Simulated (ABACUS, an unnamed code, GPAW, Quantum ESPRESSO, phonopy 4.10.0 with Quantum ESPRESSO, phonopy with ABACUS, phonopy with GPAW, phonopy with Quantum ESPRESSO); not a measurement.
## CsH3Pb (Pm-3m): frozen phonons in the unit cell

Aim: the zone-centre modes of CsH3Pb (Pm-3m) from the forces on displaced atoms, in more than one program.

Program: Quantum ESPRESSO 7.5. Level of theory: DFT LDA, plane waves, GBRV ultrasoft pseudopotentials (first level). Results are calculated unless marked as measured.

The structure was built from a prototype and need not be the compound's stable phase.

## 1. Starting point

The structure is cubic, space group Pm-3m (No. 221). Conventional cell: a = 4.978 Å, b = 4.978 Å, c = 4.978 Å, α = 90.00°, β = 90.00°, γ = 90.00°. Nearest to Cs lie 12 H at 3.52 Å. Nearest to Pb lie 6 H at 2.49 Å. H has 2 Pb at 2.49 Å and 8 H at 3.52 Å and 4 Cs at 3.52 Å nearest. Farther neighbours are not listed.

Structure file:

```cif
data_structure
_symmetry_space_group_name_H-M 'Pm-3m'
_symmetry_Int_Tables_number 221
_cell_length_a 4.9784
_cell_length_b 4.9784
_cell_length_c 4.9784
_cell_angle_alpha 90.000
_cell_angle_beta 90.000
_cell_angle_gamma 90.000
_cell_volume 123.39
loop_
_atom_site_label
_atom_site_type_symbol
_atom_site_symmetry_multiplicity
_atom_site_Wyckoff_symbol
_atom_site_fract_x
_atom_site_fract_y
_atom_site_fract_z
_atom_site_occupancy
Cs1 Cs 1 a 0.00000 0.00000 0.00000 1
Pb1 Pb 1 b 0.50000 0.50000 0.50000 1
H1 H 3 c 0.50000 0.50000 0.00000 1
```

## 2. A first look

A cheap run with smearing and empty bands tells whether the crystal has a gap, which sets the smearing width and the k meshes later on.

This step: DFT LDA, scalar-relativistic, plane waves, PAW; PAW set soft_1 (unnamed code).

input.yaml reads:

```yaml
crystal:
  lattice:
    - [4.9784, 0.0, 0.0]
    - [0.0, 4.9784, 0.0]
    - [0.0, 0.0, 4.9784]
  atoms:
    - { symbol: Cs, position: [0.0, 0.0, 0.0] }
    - { symbol: Pb, position: [0.5, 0.5, 0.5] }
    - { symbol: H, position: [0.5, 0.5, 0.0] }
    - { symbol: H, position: [0.5, 0.0, 0.5] }
    - { symbol: H, position: [0.0, 0.5, 0.5] }
kpoints:
  mp_grid: { grid: [4, 4, 4] }
hamiltonian:
  xc: lda
  pseudopotentials: { kind: paw, paw: { folder: soft_1 }, xc_functional: pbe }
scf:
  occupations: { method: gaussian, width: 0.1 }
output:
  forces: true
  stress: true
  eigenvalues: true
```

Started as:

```sh
$ dft run input.yaml --threads 2 --pin off --max-ram 5120MiB --backend cpu --events-out ev --progress --plain --runs-dir out
```

Numbers of over 12 decimals in the logs are rounded to 6 here.

Output:

```text
Engine: dft, x86_64-unknown-linux-gnu
Pseudopotentials: kind: paw
Pseudopotential: Cs, paw, valence charge 9, recommended cutoff 420 eV (normal), soft_1/Cs.paw
Pseudopotential: Pb, paw, valence charge 14, recommended cutoff 420 eV (normal), soft_1/Pb.paw
Pseudopotential: H, paw, valence charge 1, recommended cutoff 420 eV (normal), soft_1/H.paw
Functional definition: SPW92
  exchange = slater_x
  correlation = pw_c
Crystal: 5 atoms, lattice volume = 123.387 Å³
Basis set: ecut = 420 eV, 2469 PW (Γ)
Bands: 18, of which v1, the nominal top of the filled ones, is band 13 counted from 1 (12 counted from 0)
Symmetry: 48 space group operations
Space group: Pm-3m (ITA 221), of the structure as read, at distance tolerance 5.0e-5 Å
k-points: 10 of 64
Non-local potential: Cs, projectors of the file, l = 0: 3, l = 1: 2, l = 2: 2, l = 3: 2
Non-local potential: Pb, projectors of the file, l = 0: 2, l = 1: 2, l = 2: 2, l = 3: 1
[...]
--- Forces (eV/Å), atoms counted from 1 ---
  atom   1  Cs     0.00000000     0.00000000     0.00000000
  atom   2  Pb     0.00000000    -0.00000000    -0.00000000
  atom   3  H      0.00000000     0.00000000     0.00000000
  atom   4  H      0.00000000    -0.00000000     0.00000000
  atom   5  H      0.00000000     0.00000000    -0.00000000
  max |Σ_I F_I| component: 3.46e-29 eV/Å
--- Stress (GPa, compression-positive) ---
       -4.298202       0.000000       0.000000
        0.000000      -4.298202      -0.000000
        0.000000      -0.000000      -4.298202
  P = ⅓ Tr σ = -4.2982 GPa (-42.982 kbar)
--- Band table (eV; the first three rows and the last of 10) ---
  k-point 0: bands = [... 9 lower, -4.8563, 2.5133, 2.5133, 3.7485, 4.6723, 4.6723, 4.6723, 8.4319, ... 1 higher]
  k-point 1: bands = [... 9 lower, -4.4388, 1.1718, 2.6226, 3.5891, 4.6097, 4.6097, 7.0888, 7.6030, ... 1 higher]
  k-point 2: bands = [... 9 lower, -4.1487, 0.2327, 2.7457, 3.9189, 4.5393, 4.5393, 7.0020, 7.7546, ... 1 higher]
  k-point 9: bands = [... 9 lower, -4.0126, 0.4668, 0.4668, 0.4668, 8.0891, 8.0891, 8.0891, 9.5408, ... 1 higher]
[key lines of the parts left out:]
SCF converged after 7 iterations
Free energy (F): -17155.030371 eV
Fermi energy:    4.223710 eV
```

Wall time 1.9 s (2 threads of AMD EPYC 7B13 (Zen 3), shared host); peak memory 0.4 GiB.

Numbers from this step:

* pressure: -4.298 GPa
* volume per atom: 24.68 Å³
* gap on the k-mesh: 0.6204 eV

A gap of 0.62 eV opens on this mesh, so the crystal is taken as an insulator; the start stands at -4.3 GPa.

## 3. Relaxing the cell, Quantum ESPRESSO LDA

A level has its own equilibrium cell, which is sought here; levels that aren't relaxed below take the first one's cell. Plane waves with GBRV ultrasoft potentials: the basis doesn't move with the atoms and converges with the cutoff.

This step: DFT LDA, plane waves, GBRV ultrasoft pseudopotentials (Quantum ESPRESSO 7.5).

relax.py reads:

```python
import os
import numpy as np
from ase.io import read, write
from ase.calculators.espresso import Espresso, EspressoProfile
from ase.constraints import FixSymmetry
from ase.optimize import BFGS
from ase.filters import FrechetCellFilter

def calculator(label):
    return Espresso(profile=EspressoProfile(command='mpirun -n 2 pw.x -nk 2', pseudo_dir=os.path.abspath('pseudo')), directory=label,
                    pseudopotentials={'Cs': 'Cs.upf', 'Pb': 'Pb.upf', 'H': 'H.upf'}, kpts=(6, 6, 6),
                    input_data=dict(ecutwfc=54.0, ecutrho=324.0, occupations='smearing', smearing='gaussian', degauss=0.002, conv_thr=1e-10,
                                    mixing_beta=0.7, electron_maxstep=200, tprnfor=True, tstress=True))

atoms = read('POSCAR')
atoms.set_constraint(FixSymmetry(atoms, symprec=1e-3))
atoms.calc = calculator('relax')
opt = BFGS(FrechetCellFilter(atoms), trajectory='relax.traj')
if not opt.run(fmax=0.002, steps=80):
    raise RuntimeError('relaxation not converged')
print('cell', atoms.cell.cellpar().round(4), 'volume per atom', round(atoms.get_volume() / len(atoms), 4))
```

POSCAR reads:

```
Cs Pb H 
 1.0000000000000000
     4.9783999999999997    0.0000000000000000    0.0000000000000000
     0.0000000000000000    4.9783999999999997    0.0000000000000000
     0.0000000000000000    0.0000000000000000    4.9783999999999997
 Cs  Pb  H  
   1   1   3
Direct
  0.0000000000000000  0.0000000000000000  0.0000000000000000
  0.5000000000000000  0.5000000000000000  0.5000000000000000
  0.5000000000000000  0.5000000000000000  0.0000000000000000
  0.5000000000000000  0.0000000000000000  0.5000000000000000
  0.0000000000000000  0.5000000000000000  0.5000000000000000
```

Started as:

```sh
$ python relax.py
```

Output:

```text
[clock times left out]
Step          Energy          fmax
BFGS:    0    -3135.377467        0.738370
BFGS:    1    -3135.400626        0.726260
BFGS:    2    -3135.759617        0.462458
BFGS:    3    -3135.949853        0.162744
BFGS:    4    -3135.976718        0.010769
BFGS:    5    -3135.976824        0.003432
BFGS:    6    -3135.976830        0.000017
cell [ 4.492  4.492  4.492 90.    90.    90.   ] volume per atom 18.1281
```

Step by step:

```
step  energy less that of the first step (eV)  volume (Å³)
   1                                   0.0000       123.39
   2                                  -0.0232       122.61
   3                                  -0.3822       108.74
   4                                  -0.5724        96.45
   5                                  -0.5993        90.36
   6                                  -0.5994        90.73
   7                                  -0.5994        90.64
```

```
conventional cell, symmetrised  before  after   change
                         a (Å)   4.978  4.492   -9.8 %
                         b (Å)   4.978  4.492   -9.8 %
                         c (Å)   4.978  4.492   -9.8 %
              volume (Å³/atom)   24.68  18.13  -26.5 %
```

The relaxed structure:

```cif
data_structure
_symmetry_space_group_name_H-M 'P 1'
_symmetry_Int_Tables_number 1
_cell_length_a 4.4920
_cell_length_b 4.4920
_cell_length_c 4.4920
_cell_angle_alpha 90.000
_cell_angle_beta 90.000
_cell_angle_gamma 90.000
_cell_volume 90.64
loop_
_atom_site_label
_atom_site_type_symbol
_atom_site_fract_x
_atom_site_fract_y
_atom_site_fract_z
_atom_site_occupancy
Cs1 Cs 0.00000 0.00000 0.00000 1
Pb2 Pb 0.50000 0.50000 0.50000 1
H3 H 0.50000 0.50000 0.00000 1
H4 H 0.50000 0.00000 0.50000 1
H5 H 0.00000 0.50000 0.50000 1
```

Numbers from this step:

| Item | Value |
| --- | --- |
| volume per atom | 18.13 Å³ |

The cutoff is raised for this step, since the stress converges more slowly than the forces and a low one would shrink the cell.

## 4. Forces on displaced atoms, Quantum ESPRESSO LDA (own cell)

At the zone centre all cells move alike, so single atoms of the unit cell are moved, by 0.03 Å along the few directions that symmetry leaves unlike.

forces.py reads:

```python
import os
import numpy as np
from ase.io import read, write
from ase.calculators.espresso import Espresso, EspressoProfile
from glob import glob

def calculator(label):
    return Espresso(profile=EspressoProfile(command='mpirun -n 2 pw.x -nk 2', pseudo_dir=os.path.abspath('pseudo')), directory=label,
                    pseudopotentials={'Cs': 'Cs.upf', 'Pb': 'Pb.upf', 'H': 'H.upf'}, kpts=(6, 6, 6),
                    input_data=dict(ecutwfc=40.0, ecutrho=240.0, occupations='smearing', smearing='gaussian', degauss=0.002, conv_thr=1e-10,
                                    mixing_beta=0.7, electron_maxstep=200, tprnfor=True, tstress=False))

forces = []
for name in sorted(glob('POSCAR-*')):
    atoms = read(name, format='vasp')
    atoms.calc = calculator(name.replace('POSCAR', 'disp'))
    forces.append(atoms.get_forces())
    print(name, 'energy', round(atoms.get_potential_energy(), 6), 'eV  largest force', round(float(abs(forces[-1]).max()), 5), 'eV/A', flush=True)
np.save('forces.npy', np.array(forces))
```

POSCAR reads:

```
Cs Pb H 
 1.0000000000000000
     4.4920143999999995    0.0000000000000000    0.0000000000000000
     0.0000000000000000    4.4920143999999995    0.0000000000000000
     0.0000000000000000    0.0000000000000000    4.4920143999999995
 Cs  Pb  H  
   1   1   3
Direct
  0.0000000000000000  0.0000000000000000  0.0000000000000000
  0.5000000000000000  0.5000000000000000  0.5000000000000000
  0.5000000000000000  0.5000000000000000  0.0000000000000000
  0.5000000000000000  0.0000000000000000  0.5000000000000000
  0.0000000000000000  0.5000000000000000  0.5000000000000000
```

displace.py reads:

```python
import phonopy
from phonopy.interface.calculator import read_crystal_structure, write_supercells_with_displacements

cell, info = read_crystal_structure('POSCAR', interface_mode='vasp')
ph = phonopy.Phonopy(cell, supercell_matrix=[1, 1, 1], primitive_matrix='P')
ph.generate_displacements(distance=0.03)
write_supercells_with_displacements('vasp', ph.supercell, ph.supercells_with_displacements)
ph.save('phonopy_disp.yaml')
print(len(ph.supercells_with_displacements), 'displaced supercells of', len(ph.supercell), 'atoms')
```

Started as:

```sh
$ python displace.py
$ python forces.py
```

Output:

```text
POSCAR-001 energy -3135.969958 eV  largest force 0.04812 eV/A
POSCAR-002 energy -3135.970095 eV  largest force 0.07728 eV/A
POSCAR-003 energy -3135.971701 eV  largest force 0.1157 eV/A
```

The largest force components lie between 0.048 and 0.12 eV/Å. The forces are taken at 40 Ry, well under the cutoff of the relaxation, so they carry a larger basis error.

## 5. From forces to phonons, Quantum ESPRESSO LDA (own cell)

Forces over shifts give the constants, symmetry fills in the rest, and the drift of the forces is removed so that the acoustic modes vanish at Γ.

phonons.py reads:

```python
import numpy as np
import phonopy

ph = phonopy.load('phonopy_disp.yaml', produce_fc=False, is_nac=False)
f = np.load('forces.npy')
ph.forces = f - f.mean(axis=1, keepdims=True)
ph.produce_force_constants()
ph.symmetrize_force_constants()
ph.run_qpoints([[0, 0, 0]])
print('THz', np.round(ph.qpoints.frequencies[0], 3))
ph.set_irreps([0, 0, 0], degeneracy_tolerance=0.05)
ph.show_irreps()
```

Started as:

```sh
$ python phonons.py
```

Output:

```text
THz [-37.272 -37.272 -37.272  -0.     -0.      0.      2.055   2.055   2.055
   9.424   9.424   9.424  13.928  13.928  13.928]

-------------------------------
  Irreducible representations
-------------------------------
q-point: [0. 0. 0.]
Point group: m-3m
Point group at q-point: m-3m

Original rotation matrices:

     1         2         3         4         5         6
 --------  --------  --------  --------  --------  --------
  1  0  0  -1  0  0   0 -1  0   0  1  0  -1  0  0   1  0  0
  0  1  0   0 -1  0   1  0  0  -1  0  0   0 -1  0   0  1  0
  0  0  1   0  0 -1   0  0  1   0  0 -1   0  0  1   0  0 -1

     7         8         9        10        11        12
 --------  --------  --------  --------  --------  --------
  0  1  0   0 -1  0   1  0  0  -1  0  0   0 -1  0   0  1  0
 -1  0  0   1  0  0   0 -1  0   0  1  0  -1  0  0   1  0  0
  0  0  1   0  0 -1   0  0 -1   0  0  1   0  0 -1   0  0  1

    13        14        15        16        17        18
 --------  --------  --------  --------  --------  --------
 -1  0  0   1  0  0   0  1  0   0 -1  0   0  0  1   0  0 -1
  0  1  0   0 -1  0   1  0  0  -1  0  0   1  0  0  -1  0  0
  0  0 -1   0  0  1   0  0 -1   0  0  1   0  1  0   0 -1  0

    19        20        21        22        23        24
 --------  --------  --------  --------  --------  --------
  0  0  1   0  0 -1   0  0  1   0  0 -1   0  0  1   0  0 -1
  0 -1  0   0  1  0  -1  0  0   1  0  0   0  1  0   0 -1  0
  1  0  0  -1  0  0   0 -1  0   0  1  0  -1  0  0   1  0  0

    25        26        27        28        29        30
 --------  --------  --------  --------  --------  --------
  0  0 -1   0  0  1   0  0 -1   0  0  1   0  0 -1   0  0  1
  1  0  0  -1  0  0   0 -1  0   0  1  0  -1  0  0   1  0  0
  0 -1  0   0  1  0  -1  0  0   1  0  0   0  1  0   0 -1  0

    31        32        33        34        35        36
 --------  --------  --------  --------  --------  --------
  0  0 -1   0  0  1   0  1  0   0 -1  0   1  0  0  -1  0  0
[...]
37        38        39        40        41        42
 --------  --------  --------  --------  --------  --------
[...]
43        44        45        46        47        48
 --------  --------  --------  --------  --------  --------
[...]
Transformation matrix:

 1.000  0.000  0.000
 0.000  1.000  0.000
 0.000  0.000  1.000

Rotation matrices after transformation matrix:

     E         i        C4        S4       C4^2       sgh
 --------  --------  --------  --------  --------  --------
[...]
C4        S4       C4^2       sgh       C2        sgd
 --------  --------  --------  --------  --------  --------
[...]
C4^2       sgh       C2        sgd       C3        S6
 --------  --------  --------  --------  --------  --------
[...]
C2        sgd       C3        S6        C4        S4
 --------  --------  --------  --------  --------  --------
[...]
C3        S6        C2        sgd       C3        S6
 --------  --------  --------  --------  --------  --------
[...]
C4        S4        C3        S6        C4        S4
 --------  --------  --------  --------  --------  --------
[...]
0  1  0   0 -1  0   0  0  1   0  0 -1   0  0  1   0  0 -1
  1  0  0  -1  0  0   1  0  0  -1  0  0   0 -1  0   0  1  0

    C3        S6        C2        sgd       C3        S6
 --------  --------  --------  --------  --------  --------
  0 -1  0   0  1  0  -1  0  0   1  0  0   0 -1  0   0  1  0
  0  0  1   0  0 -1   0  0  1   0  0 -1   0  0 -1   0  0  1
 -1  0  0   1  0  0   0  1  0   0 -1  0   1  0  0  -1  0  0

    C2        sgd       C3        S6        C4        S4
 --------  --------  --------  --------  --------  --------
 -1  0  0   1  0  0   0  1  0   0 -1  0   1  0  0  -1  0  0
  0  0 -1   0  0  1   0  0 -1   0  0  1   0  0 -1   0  0  1
  0 -1  0   0  1  0  -1  0  0   1  0  0   0  1  0   0 -1  0

Character table:

  1 ( -37.272): T1u
    ( 3,   0.0) ( 3, 180.0) ( 1,   0.0) ( 1, 180.0) ( 1, 180.0) ( 1,   0.0)
    ( 1,   0.0) ( 1, 180.0) ( 1, 180.0) ( 1,   0.0) ( 1, 180.0) ( 1,   0.0)
    ( 1, 180.0) ( 1,   0.0) ( 1, 180.0) ( 1,   0.0) ( 0,   0.0) ( 0,   0.0)
    ( 1, 180.0) ( 1,   0.0) ( 0,   0.0) ( 0,   0.0) ( 1,   0.0) ( 1, 180.0)
    ( 0,   0.0) ( 0,   0.0) ( 1, 180.0) ( 1,   0.0) ( 0,   0.0) ( 0,   0.0)
    ( 1,   0.0) ( 1, 180.0) ( 0,   0.0) ( 0,   0.0) ( 1,   0.0) ( 1, 180.0)
    ( 0,   0.0) ( 0,   0.0) ( 1, 180.0) ( 1,   0.0) ( 0,   0.0) ( 0,   0.0)
    ( 1, 180.0) ( 1,   0.0) ( 0,   0.0) ( 0,   0.0) ( 1,   0.0) ( 1, 180.0)

  4 (  -0.000): T1u
    ( 3,   0.0) ( 3, 180.0) ( 1,   0.0) ( 1, 180.0) ( 1, 180.0) ( 1,   0.0)
    ( 1,   0.0) ( 1, 180.0) ( 1, 180.0) ( 1,   0.0) ( 1, 180.0) ( 1,   0.0)
    ( 1, 180.0) ( 1,   0.0) ( 1, 180.0) ( 1,   0.0) ( 0,   0.0) ( 0,   0.0)
    ( 1, 180.0) ( 1,   0.0) ( 0,   0.0) ( 0,   0.0) ( 1,   0.0) ( 1, 180.0)
    ( 0,   0.0) ( 0,   0.0) ( 1, 180.0) ( 1,   0.0) ( 0,   0.0) ( 0,   0.0)
    ( 1,   0.0) ( 1, 180.0) ( 0,   0.0) ( 0,   0.0) ( 1,   0.0) ( 1, 180.0)
    ( 0,   0.0) ( 0,   0.0) ( 1, 180.0) ( 1,   0.0) ( 0,   0.0) ( 0,   0.0)
    ( 1, 180.0) ( 1,   0.0) ( 0,   0.0) ( 0,   0.0) ( 1,   0.0) ( 1, 180.0)

  7 (   2.055): T1u
[...]
10 (   9.424): T2u
[...]
13 (  13.928): T1u
    ( 3,   0.0) ( 3, 180.0) ( 1,   0.0) ( 1, 180.0) ( 1, 180.0) ( 1,   0.0)
    ( 1,   0.0) ( 1, 180.0) ( 1, 180.0) ( 1,   0.0) ( 1, 180.0) ( 1,   0.0)
    ( 1, 180.0) ( 1,   0.0) ( 1, 180.0) ( 1,   0.0) ( 0,   0.0) ( 0,   0.0)
    ( 1, 180.0) ( 1,   0.0) ( 0,   0.0) ( 0,   0.0) ( 1,   0.0) ( 1, 180.0)
    ( 0,   0.0) ( 0,   0.0) ( 1, 180.0) ( 1,   0.0) ( 0,   0.0) ( 0,   0.0)
    ( 1,   0.0) ( 1, 180.0) ( 0,   0.0) ( 0,   0.0) ( 1,   0.0) ( 1, 180.0)
    ( 0,   0.0) ( 0,   0.0) ( 1, 180.0) ( 1,   0.0) ( 0,   0.0) ( 0,   0.0)
    ( 1, 180.0) ( 1,   0.0) ( 0,   0.0) ( 0,   0.0) ( 1,   0.0) ( 1, 180.0)
```

Numbers from this step:

| Property | Result |
| --- | --- |
| highest optical zone-centre mode (no LO-TO term) | 464.6 cm⁻¹ |
| lowest optical zone-centre mode | -1243 cm⁻¹ |

No LO-TO term; unit eigenvectors of the mass-weighted matrix. Modes at Γ, with each element's share of the kinetic energy (negative means imaginary):

```
mode  frequency (cm⁻¹)  symmetry  Cs %  Pb %  H %
   1           -1243.2       T1u     0     0  100
   2           -1243.2       T1u     0     0  100
   3           -1243.2       T1u     0     0  100
   4               0.0       T1u    39    60    1
   5               0.0       T1u    39    60    1
   6               0.0       T1u    39    60    1
   7              68.6       T1u    61    39    0
   8              68.6       T1u    61    39    0
   9              68.6       T1u    61    39    0
  10             314.3       T2u     0     0  100
  11             314.3       T2u     0     0  100
  12             314.3       T2u     0     0  100
  13             464.6       T1u     0     1   99
  14             464.6       T1u     0     1   99
  15             464.6       T1u     0     1   99
```

Displacements in mode 3 (-1243.2 cm⁻¹), the largest set to 1:
```
Cs1  0.00  0.00  0.00
Pb2  0.00  0.00  0.00
H3   0.00  0.00  1.00
H4   0.00  0.00 -0.14
H5   0.00  0.00 -0.14
```

Displacements in mode 11 (314.3 cm⁻¹), the largest set to 1:
```
Cs1  0.00  0.00  0.00
Pb2  0.00  0.00  0.00
H3   0.00  0.06  0.00
H4   0.00  0.00  1.00
H5   0.00 -0.06 -1.00
```

The lowest optical mode at Γ is imaginary, 1243i cm⁻¹.

## 6. Forces on displaced atoms, GPAW LDA

Plane waves don't move with the atoms and converge with the cutoff; the PAW setups add fixed atomic parts.

This step: DFT LDA, scalar-relativistic, plane waves, GPAW PAW setups (GPAW 26.7.0).

forces.py reads:

```python
import os
import numpy as np
from ase.io import read, write
from gpaw import GPAW, PW, FermiDirac
from glob import glob
from ase.parallel import parprint, world

def calculator(label):
    return GPAW(mode=PW(650), xc='LDA', kpts={'size': (6, 6, 6), 'gamma': True}, occupations=FermiDirac(0.01),
                convergence={'forces': 1e-4, 'density': 1e-7}, maxiter=200, txt=label + '.txt')

forces = []
for name in sorted(glob('POSCAR-*')):
    atoms = read(name, format='vasp')
    atoms.calc = calculator(name.replace('POSCAR', 'disp'))
    forces.append(atoms.get_forces())
    parprint(name, 'energy', round(atoms.get_potential_energy(), 6), 'eV  largest force', round(float(abs(forces[-1]).max()), 5), 'eV/A', flush=True)
if world.rank == 0:
    np.save('forces.npy', np.array(forces))
```

POSCAR is that of step 4.

displace.py is that of step 4.

Started as:

```sh
$ python displace.py
$ mpirun -n 2 gpaw python forces.py
```

Output:

```text
POSCAR-001 energy -15.759973 eV  largest force 0.04896 eV/A
POSCAR-002 energy -15.760213 eV  largest force 0.0832 eV/A
POSCAR-003 energy -15.761677 eV  largest force 0.11437 eV/A
```

Worked out from the results:

| Item | Value |
| --- | --- |
| net force left over, by displaced cell | 0, 0, 1.00e-5 eV/Å |

The largest force components lie between 0.049 and 0.11 eV/Å.

(Part 1 of 3 ends here.)

[Host names and launcher messages were left out of these logs when they were recorded.]

[Logs are printed without paths, hosts, clocks, repeated set-up lines and the standing remarks that a program may print on its own settings, such as how far it seeks lower states.]

[Hosts, paths, dates, database ids (printed as entryN), source tags and the programs' standing remarks are cut or masked in the printed files.]
